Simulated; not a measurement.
**Tc(0001) / 4.5 Å vacuum / Tc(0001): how long must the leads be?**

Aim: the cost and the error of short leads in a biased run of Tc(0001) / 4.5 Å vacuum / Tc(0001).

Method: plane-wave DFT, PBE, PAW files; density and current solved under bias between two reservoirs (Landauer), atoms on ideal sites.

## 1. Set-up

The cell holds 16 atoms: 16 Tc. Its edges and angles: a = 2.740 Å, b = 2.740 Å, c = 49.286 Å, α = 90.0°, β = 90.0°, γ = 120.0°. It derives from Tc. Regions: left lead, 8 atoms (8 Tc); right lead, 8 atoms (8 Tc). Vacuum lies along c.

## 2. Leads of 15.4 Å

The density is solved on a 8×8 mesh with one point along the slab's normal, since vacuum closes the cell; the transmission takes a finer 24×24 mesh, because tunnelling weighs small parts of the zone. The current is taken at 300 K, and the energy step of 0.036 eV resolves that Fermi function; the density is filled with the wider smearing of 0.1 eV, which the coarser mesh needs. The outer part of each lead acts as a reservoir. Here each lead spans 15.4 Å between its outer planes; longer leads screen the junction better and cost more bands and plane waves.

Contents of input.yaml:

```yaml
crystal:
  lattice:
    - [2.74, 0.0, 0.0]
    - [-1.37, 2.3729096064, 0.0]
    - [0.0, 0.0, 49.286]
  atoms:
    - { symbol: Tc, position: [0.3333333333, 0.6666666667, 0.1420281622] }
    - { symbol: Tc, position: [0.6666666667, 0.3333333333, 0.1866452948] }
    - { symbol: Tc, position: [0.3333333333, 0.6666666667, 0.2312624275] }
    - { symbol: Tc, position: [0.6666666667, 0.3333333333, 0.2758795601] }
    - { symbol: Tc, position: [0.3333333333, 0.6666666667, 0.3204966928] }
    - { symbol: Tc, position: [0.6666666667, 0.3333333333, 0.3651138254] }
    - { symbol: Tc, position: [0.3333333333, 0.6666666667, 0.4097309581] }
    - { symbol: Tc, position: [0.6666666667, 0.3333333333, 0.4543480907] }
    - { symbol: Tc, position: [0.6666666667, 0.3333333333, 0.5456519093] }
    - { symbol: Tc, position: [0.3333333333, 0.6666666667, 0.5902690419] }
    - { symbol: Tc, position: [0.6666666667, 0.3333333333, 0.6348861746] }
    - { symbol: Tc, position: [0.3333333333, 0.6666666667, 0.6795033072] }
    - { symbol: Tc, position: [0.6666666667, 0.3333333333, 0.7241204399] }
    - { symbol: Tc, position: [0.3333333333, 0.6666666667, 0.7687375725] }
    - { symbol: Tc, position: [0.6666666667, 0.3333333333, 0.8133547052] }
    - { symbol: Tc, position: [0.3333333333, 0.6666666667, 0.8579718378] }
kpoints:
  mp_grid: { grid: [8, 8, 1] }
hamiltonian:
  xc: pbe
scf:
  occupations: { method: fermi_dirac, width: 0.1 }
  max_iter: 80
output:
  current_voltage:
    leads: [[3, 5], [11, 13]]
    bias: [0.5]
    kmesh: [24, 24]
    de: 0.036
    electrode_ends: [7, 8]
  write_potential: true
  write_density: true
  volumetric_format: npy
```

On the command line:

```
> dft run input.yaml --threads 4 --pin off --max-ram 15360MiB --backend cpu --events-out ev --progress --plain --runs-dir out
```

Numbers of over 12 decimals in the logs are rounded to 6 here.

Log:

```text
Engine: dft, aarch64-unknown-linux-gnu
Pseudopotentials: kind: paw
Pseudopotential: Tc, paw, valence charge 15, recommended cutoff 500 eV (normal), Tc.paw
Functional definition: PBE
  parameter kappa = 0.804
  parameter beta = 0.066725
  exchange = pbe_x(kappa = kappa, mu = beta*pi^2/3)
  correlation = pbe_c(beta = beta)
Crystal: 16 atoms, lattice volume = 320.446 Å³
Basis set: ecut = 500 eV, 7907 PW (Γ)
Bands: 144, of which v1, the nominal top of the filled ones, is band 120 counted from 1 (119 counted from 0)
Symmetry: 12 space group operations
Space group: P-6m2 (ITA 187), of the structure as read, at distance tolerance 6.8e-5 Å
k-points: 10 of 64 (time reversal used)
Non-local potential: Tc, projectors of the file, l = 0: 3, l = 1: 3, l = 2: 2, l = 3: 2
PAW form: soft (Blöchl's): semilocal exchange-correlation on the pseudo side does not see the compensation charge
PAW one-centre angular grid: Tc, 590 points (default); XC on 64 Gauss nodes
Initial density: superposition of atomic densities (neutral atoms: chi_scale 0, normalization atom)
Initial wavefunctions: pseudopotential atomic-orbital guess
Functional: x = pbe(κ = 0.804, μ = 0.219515), c = pbe(β = 0.066725)
SCF iter   1: F=—  HF=-86372.232672 eV  |F-HF|=—  |Δ(HF+E_count)|=         —  Δρ=5.95e-2  dr2=2.12e2  ethr=3.10e-3  ⟨swp⟩=6.9  Hψ=5679  notcnv=0
preconditioner: auto → LDOS  [metal: Δε(μ)=0.053 eV  Ē_g=4.570 eV  σ=0.100 eV  W_gap=0.13  n_scr=40 (ndim 8)  ℏωp=22.0 eV  f_vac=0.229  D(μ)=12.62/eV (n_scr^D=70)  β→1.0]
SCF iter   2: F=—  HF=-86367.936024 eV  |F-HF|=—  |Δ(HF+E_count)|=    4.30e0  Δρ=4.45e-2  dr2=1.23e2  ethr=3.10e-3  ⟨swp⟩=3.8  Hψ=3511  notcnv=0  defer=11
SCF iter   3: F=—  HF=-86365.111107 eV  |F-HF|=—  |Δ(HF+E_count)|=    2.82e0  Δρ=8.86e-3  dr2=2.80e0  ethr=3.10e-3  ⟨swp⟩=3.5  Hψ=2781  notcnv=0  defer=7
SCF iter   4: F=—  HF=-86365.055843 eV  |F-HF|=—  |Δ(HF+E_count)|=   5.53e-2  Δρ=2.71e-3  dr2=2.24e-1  ethr=1.17e-3  ⟨swp⟩=2.2  Hψ=1932  notcnv=0  defer=7
SCF iter   5: F=—  HF=-86365.044982 eV  |F-HF|=—  |Δ(HF+E_count)|=   1.09e-2  Δρ=9.23e-4  dr2=4.62e-2  ethr=9.35e-5  ⟨swp⟩=2.0  Hψ=1937  notcnv=0  defer=7
SCF iter   6: F=—  HF=-86365.043938 eV  |F-HF|=—  |Δ(HF+E_count)|=   1.04e-3  Δρ=2.12e-4  dr2=1.35e-3  ethr=1.92e-5  ⟨swp⟩=1.9  Hψ=1722  notcnv=0  defer=7
SCF iter   7: F=—  HF=-86365.043848 eV  |F-HF|=—  |Δ(HF+E_count)|=   9.01e-5  Δρ=4.64e-5  dr2=2.20e-5  ethr=5.63e-7  ⟨swp⟩=2.2  Hψ=1988  notcnv=0  defer=7
SCF iter   8: F=—  HF=-86365.044312 eV  |F-HF|=—  |Δ(HF+E_count)|=   4.64e-4  Δρ=1.36e-5  dr2=2.01e-6  ethr=9.16e-9  ⟨swp⟩=2.8  Hψ=2599  notcnv=0  defer=7
SCF iter   9: F=—  HF=-86365.044312 eV  |F-HF|=—  |Δ(HF+E_count)|=   6.52e-8  Δρ=3.90e-6  dr2=1.03e-7  ethr=4.17e-11  ⟨swp⟩=6.6  Hψ=5786  notcnv=0
SCF iter  10: F=-86365.044312 eV  HF=-86365.044312 eV  |F-HF|=1.17e-8  |Δ(HF+E_count)|=   1.89e-8  Δρ=1.04e-6  dr2=1.57e-8  ethr=4.17e-11  ⟨swp⟩=2.2  Hψ=2621  notcnv=0
SCF 1 converged in 10 iterations: F = -86365.044312 eV  dr2 = 1.57e-8
  greatest PAW one-centre occupation: 0.990 electrons in one spin orbital (limit 2), on the Tc atom at site 11 (counted from 0), in its partial waves of l = 0
bias +0 V, iteration  1: dr2 2.34e-1 eV, mean Fermi level 14.7544 eV
bias +0 V, iteration  2: dr2 2.20e-3 eV, mean Fermi level 14.7526 eV
bias +0 V, iteration  3: dr2 9.26e-5 eV, mean Fermi level 14.7552 eV
bias +0 V, iteration  4: dr2 4.66e-6 eV, mean Fermi level 14.7557 eV
bias +0 V, iteration  5: dr2 3.97e-7 eV, mean Fermi level 14.7559 eV
bias +0 V, iteration  6: dr2 3.26e-8 eV, mean Fermi level 14.7560 eV
bias +0.5 V, iteration  1: dr2 2.90e2 eV, mean Fermi level 14.7537 eV
bias +0.5 V, iteration  2: dr2 4.09e0 eV, mean Fermi level 14.7555 eV
bias +0.5 V, iteration  3: dr2 3.13e-1 eV, mean Fermi level 14.7591 eV
bias +0.5 V, iteration  4: dr2 3.15e-3 eV, mean Fermi level 14.7602 eV
bias +0.5 V, iteration  5: dr2 1.54e-4 eV, mean Fermi level 14.7602 eV
bias +0.5 V, iteration  6: dr2 8.43e-5 eV, mean Fermi level 14.7599 eV
bias +0.5 V, iteration  7: dr2 3.30e-6 eV, mean Fermi level 14.7600 eV
bias +0.5 V, iteration  8: dr2 2.01e-7 eV, mean Fermi level 14.7600 eV
bias +0.5 V, iteration  9: dr2 1.01e-8 eV, mean Fermi level 14.7600 eV
transmission: 226 of 2135 steps passed
transmission: 436 of 2135 steps passed
[...]
transmission: 2135 of 2135 steps passed
WARN: The output density's exchange-correlation potential varies sharply where the density is thin. Do not read a vacuum level from v_tot or v_xc, or from such a field of the output density. On a cell that repeats whose density bears no net charge and no dipole along the vacuum's axis use v_es (v_loc + v_h of the components); under efield.dipole_correction with no amplitude use v_es + v_field, which holds any externa [...]
SCF converged after 10 iterations
Free energy (F): -86365.044312 eV
Harris-Foulkes:  -86365.044312 eV  (|F-HF|=1.17e-8)
Internal energy: -86364.489142 eV  (E = F + TS)
E sigma→0 (E₀):  -86364.766727 eV
Entropy (-TS):   -0.555170 eV (-34.698 meV/atom)
Fermi energy:    14.743973 eV
--- Per-component energies (eV) ---
  E_band       = -2605.799479
  E_kinetic    = 9971.166804
  E_local      = -340584.108107  (includes V_loc(G=0)·N_el)
  E_nonlocal   = 4577.149558
  E_hartree    = 165033.200736
  E_xc         = -3826.329736
  E_vxc        = -4711.649152  (∫ρ·V_xc dr)
  E_paw        = -52452.131344  (= ΣΔE_a)
  E_vpaw       = -1924.831998  (= ΣTr[D̂ρ^β])
  E_aug_tail   = -0.000477  (compensation charges beyond the density's cutoff)
  E_ewald      = 130916.563425
  E_smearing   = -0.555170  (= −TS)
  E_closure    = 0.000000  (closes the sum)
  Σ components = -86365.044312   (vs F -86365.044312, Δ=0.00e0)
--- Band table (eV; the first three rows and the last of 10) ---
  k-point 0: bands = [... 116 lower, 13.6451, 13.6456, 13.6456, 13.8057, 13.8057, 13.8059, 13.8059, 14.0542, ... 20 higher]
  k-point 1: bands = [... 116 lower, 13.7498, 13.8499, 13.8504, 13.9177, 14.0097, 14.0488, 14.0565, 14.0568, ... 20 higher]
  k-point 2: bands = [... 116 lower, 14.1468, 14.1535, 14.2887, 14.2896, 14.6338, 14.6349, 14.8388, 14.9442, ... 20 higher]
  k-point 9: bands = [... 116 lower, 14.5267, 14.5313, 14.6382, 14.6440, 14.9085, 14.9169, 15.4961, 15.5110, ... 20 higher]
--- Current–voltage curve ---
  leads      : [3, 5] from 7.00 to 22.39 and [11, 13] from 26.89 to 42.29 Å, reservoirs outside 16.39 and 32.89
  electrodes : end at 22.39 and 26.89 Å
  density    : 184 bands, filled at a thermal energy of 1.000e-1 eV; current at 300 K
  bias (V)   current (A)   every other point   every other energy   edges, levels   drop (V)   electrons moved   misfit (meV)   iterations
        +0      0.0000e0            0.0000e0             0.0000e0        0.0000e0     +0.000            0.00e0          922.1   6
      +0.5     4.2290e-6           4.5809e-6            4.2358e-6       3.8943e-8     +0.445           3.82e-3          949.8   9
  At 0 V the conductance is 1.3940e-5 S, 2.1440e14 S/m².
```

Wall time 6.4 min (4 threads of Arm Neoverse V1, shared host); peak memory 1.9 GiB; 20 min of CPU time.

The run finished; it serves as a test, and its numbers are not taken as the result.

## 3. Leads of 24.2 Å

Here each lead spans 24.2 Å between its outer planes; longer leads screen the junction better and cost more bands and plane waves.

System of this step: Tc(0001) / 4.5 Å vacuum / Tc(0001). The cell holds 24 atoms: 24 Tc. Cell: a = 2.740 Å, b = 2.740 Å, c = 66.878 Å, α = 90.0°, β = 90.0°, γ = 120.0°. It derives from Tc. Regions: left lead, 12 atoms (12 Tc); right lead, 12 atoms (12 Tc). Vacuum lies along c.

Contents of input.yaml:

```yaml
crystal:
  lattice:
    - [2.74, 0.0, 0.0]
    - [-1.37, 2.3729096064, 0.0]
    - [0.0, 0.0, 66.878]
  atoms:
    - { symbol: Tc, position: [0.3333333333, 0.6666666667, 0.1046682018] }
    - { symbol: Tc, position: [0.6666666667, 0.3333333333, 0.1375489698] }
    - { symbol: Tc, position: [0.3333333333, 0.6666666667, 0.1704297377] }
    - { symbol: Tc, position: [0.6666666667, 0.3333333333, 0.2033105057] }
    - { symbol: Tc, position: [0.3333333333, 0.6666666667, 0.2361912737] }
    - { symbol: Tc, position: [0.6666666667, 0.3333333333, 0.2690720416] }
    - { symbol: Tc, position: [0.3333333333, 0.6666666667, 0.3019528096] }
    - { symbol: Tc, position: [0.6666666667, 0.3333333333, 0.3348335776] }
    - { symbol: Tc, position: [0.3333333333, 0.6666666667, 0.3677143455] }
    - { symbol: Tc, position: [0.6666666667, 0.3333333333, 0.4005951135] }
    - { symbol: Tc, position: [0.3333333333, 0.6666666667, 0.4334758815] }
    - { symbol: Tc, position: [0.6666666667, 0.3333333333, 0.4663566494] }
    - { symbol: Tc, position: [0.6666666667, 0.3333333333, 0.5336433506] }
    - { symbol: Tc, position: [0.3333333333, 0.6666666667, 0.5665241185] }
    - { symbol: Tc, position: [0.6666666667, 0.3333333333, 0.5994048865] }
    - { symbol: Tc, position: [0.3333333333, 0.6666666667, 0.6322856545] }
    - { symbol: Tc, position: [0.6666666667, 0.3333333333, 0.6651664224] }
    - { symbol: Tc, position: [0.3333333333, 0.6666666667, 0.6980471904] }
    - { symbol: Tc, position: [0.6666666667, 0.3333333333, 0.7309279584] }
    - { symbol: Tc, position: [0.3333333333, 0.6666666667, 0.7638087263] }
    - { symbol: Tc, position: [0.6666666667, 0.3333333333, 0.7966894943] }
    - { symbol: Tc, position: [0.3333333333, 0.6666666667, 0.8295702623] }
    - { symbol: Tc, position: [0.6666666667, 0.3333333333, 0.8624510302] }
    - { symbol: Tc, position: [0.3333333333, 0.6666666667, 0.8953317982] }
kpoints:
  mp_grid: { grid: [8, 8, 1] }
hamiltonian:
  xc: pbe
scf:
  occupations: { method: fermi_dirac, width: 0.1 }
  max_iter: 80
output:
  current_voltage:
    leads: [[5, 7], [17, 19]]
    bias: [0.5]
    kmesh: [24, 24]
    de: 0.036
    electrode_ends: [11, 12]
  write_potential: true
  write_density: true
  volumetric_format: npy
```

Log:

```text
[...]
Crystal: 24 atoms, lattice volume = 434.826 Å³
Basis set: ecut = 500 eV, 10731 PW (Γ)
Bands: 216, of which v1, the nominal top of the filled ones, is band 180 counted from 1 (179 counted from 0)
Symmetry: 12 space group operations
[...]
k-points: 10 of 64 (time reversal used)
[...]
SCF iter   1: F=—  HF=-129558.245444 eV  |F-HF|=—  |Δ(HF+E_count)|=         —  Δρ=5.94e-2  dr2=3.57e2  ethr=3.10e-3  ⟨swp⟩=6.8  Hψ=8283  notcnv=0  defer=2
[...]
SCF iter  10: F=-129549.556677 eV  HF=-129549.556677 eV  |F-HF|=9.17e-9  |Δ(HF+E_count)|=   4.87e-9  Δρ=1.37e-6  dr2=1.42e-8  ethr=2.78e-11  ⟨swp⟩=7.3  Hψ=6428  notcnv=0
SCF 1 converged in 10 iterations: F = -129549.556677 eV  dr2 = 1.42e-8
[...]
bias +0 V, iteration  1: dr2 2.41e-1 eV, mean Fermi level 16.7660 eV
bias +0 V, iteration  2: dr2 2.18e-3 eV, mean Fermi level 16.7677 eV
bias +0 V, iteration  3: dr2 8.16e-5 eV, mean Fermi level 16.7679 eV
bias +0 V, iteration  4: dr2 3.04e-6 eV, mean Fermi level 16.7679 eV
bias +0 V, iteration  5: dr2 1.15e-7 eV, mean Fermi level 16.7680 eV
bias +0 V, iteration  6: dr2 1.19e-8 eV, mean Fermi level 16.7680 eV
bias +0.5 V, iteration  1: dr2 7.73e2 eV, mean Fermi level 16.7727 eV
bias +0.5 V, iteration  2: dr2 2.47e1 eV, mean Fermi level 16.7667 eV
bias +0.5 V, iteration  3: dr2 1.01e0 eV, mean Fermi level 16.7704 eV
bias +0.5 V, iteration  4: dr2 6.58e-3 eV, mean Fermi level 16.7716 eV
bias +0.5 V, iteration  5: dr2 2.67e-4 eV, mean Fermi level 16.7716 eV
bias +0.5 V, iteration  6: dr2 3.51e-5 eV, mean Fermi level 16.7716 eV
bias +0.5 V, iteration  7: dr2 3.59e-6 eV, mean Fermi level 16.7716 eV
bias +0.5 V, iteration  8: dr2 3.77e-7 eV, mean Fermi level 16.7716 eV
bias +0.5 V, iteration  9: dr2 5.14e-8 eV, mean Fermi level 16.7716 eV
transmission: 274 of 2623 steps passed
transmission: 532 of 2623 steps passed
[...]
transmission: 2623 of 2623 steps passed
[...]
SCF converged after 10 iterations
Free energy (F): -129549.556677 eV
[...]
Internal energy: -129548.760390 eV  (E = F + TS)
E sigma→0 (E₀):  -129549.158533 eV
Entropy (-TS):   -0.796288 eV (-33.179 meV/atom)
Fermi energy:    16.760656 eV
[...]
--- Band table (eV; the first three rows and the last of 10) ---
  k-point 0: bands = [... 176 lower, 15.7587, 15.7587, 15.7589, 15.7589, 15.8657, 15.8657, 15.8658, 15.8658, ... 32 higher]
  k-point 1: bands = [... 176 lower, 15.9053, 15.9063, 15.9066, 15.9466, 15.9475, 16.0426, 16.0429, 16.0786, ... 32 higher]
  k-point 2: bands = [... 176 lower, 16.2237, 16.2246, 16.3187, 16.3193, 16.5570, 16.5578, 16.7946, 16.7954, ... 32 higher]
  k-point 9: bands = [... 176 lower, 16.6183, 16.6212, 16.7177, 16.7213, 16.8920, 16.8971, 17.2143, 17.2221, ... 32 higher]
--- Current–voltage curve ---
[...]
electrodes : end at 31.19 and 35.69 Å
  density    : 346 bands, filled at a thermal energy of 1.000e-1 eV; current at 300 K
[...]
At 0 V the conductance is 1.2911e-5 S, 1.9858e14 S/m².
```

It took 12 min on 4 threads; peak memory 4.5 GiB; 41 min of CPU time.

This step gave:

```yaml
free_energy: -129549.5567 eV
energy_at_zero_smearing: -129549.1585 eV
fermi_energy: 16.76 eV
conductance_at_0_v: 1.99e14 S/m²
conductance_at_0_v_per_cell: 0.1666 G₀
current_at_0p5_v: 4.16e-6 A
voltage_drop_at_0p5_v: 0.4514 V
cell_area: 6.502 Å²
i_v_at_the_lowest_positive_bias_per_cell: 0.1075 G₀
```

Cell area 6.502 Å². Table of current through one cell, I by bias:

```tsv
bias (V)	current through one cell, I (μA)
0.000	0
0.500	4.16
```

Curves for up to five of the biases; the window between the two Fermi levels is ±V/2. Table of transmission per spin, zone mean by energy, zero at the mean Fermi level; read off at these points:

```tsv
energy (eV)	0 V	0.5 V
-0.540	-	0.109
-0.504	-	0.0993
-0.468	-	0.0913
-0.432	-	0.103
-0.396	-	0.104
-0.360	-	0.128
-0.324	-	0.114
-0.288	0.132	0.122
-0.252	0.130	0.131
-0.216	0.111	0.159
-0.180	0.133	0.0941
-0.144	0.177	0.0904
-0.108	0.156	0.0925
-0.072	0.156	0.0934
-0.036	0.168	0.0876
0.000	0.147	0.0676
0.036	0.196	0.0895
0.072	0.204	0.106
0.108	0.209	0.122
0.144	0.219	0.124
0.180	0.197	0.116
0.216	0.194	0.125
0.252	0.222	0.151
0.288	0.233	0.154
0.324	-	0.170
0.360	-	0.191
0.396	-	0.163
0.432	-	0.131
0.468	-	0.141
0.504	-	0.159
0.540	-	0.164
```

Open channels of the leads at 0 V, zone mean against energy, zero at the Fermi level:

```tsv
energy (eV)	channels left	channels right
-0.288	1.57	1.57
-0.252	1.50	1.50
-0.216	1.50	1.50
-0.180	1.49	1.49
-0.144	1.51	1.51
-0.108	1.52	1.52
-0.072	1.46	1.46
-0.036	1.45	1.45
0.000	1.42	1.42
0.036	1.44	1.44
0.072	1.44	1.44
0.108	1.46	1.46
0.144	1.51	1.51
0.180	1.49	1.49
0.216	1.39	1.39
0.252	1.43	1.43
0.288	1.46	1.46
```

Table of Hartree potential energy less that at 0 V, planar mean, 0.5 V by z:

```tsv
z (Å)	Hartree potential energy less that at 0 V, planar mean, 0.5 V (eV)
0	0.00484
2	0.102
4	0.198
6	0.255
8	0.253
10	0.254
12	0.253
14	0.250
16	0.248
18	0.242
20	0.238
22	0.233
24	0.218
26	0.216
28	0.197
30	0.190
32	0.160
34	-0.106
36	-0.194
38	-0.217
40	-0.212
42	-0.222
44	-0.228
46	-0.229
48	-0.231
50	-0.237
52	-0.242
54	-0.245
56	-0.246
58	-0.246
60	-0.247
62	-0.225
64	-0.135
66	-0.0380
```

The biased cycles converged, and the potential of a lead differs from one period to the next by at most 74 meV, more than the few hundredths of an eV wanted.

(Continued in part 2 of 2.)

[Logs are printed without paths, hosts, clocks, repeated set-up lines and the standing remarks that a program may print on its own settings, such as how far it seeks lower states.]

[Hosts, paths, dates, database ids (printed as entryN), source tags and the programs' standing remarks are cut or masked in the printed files.]
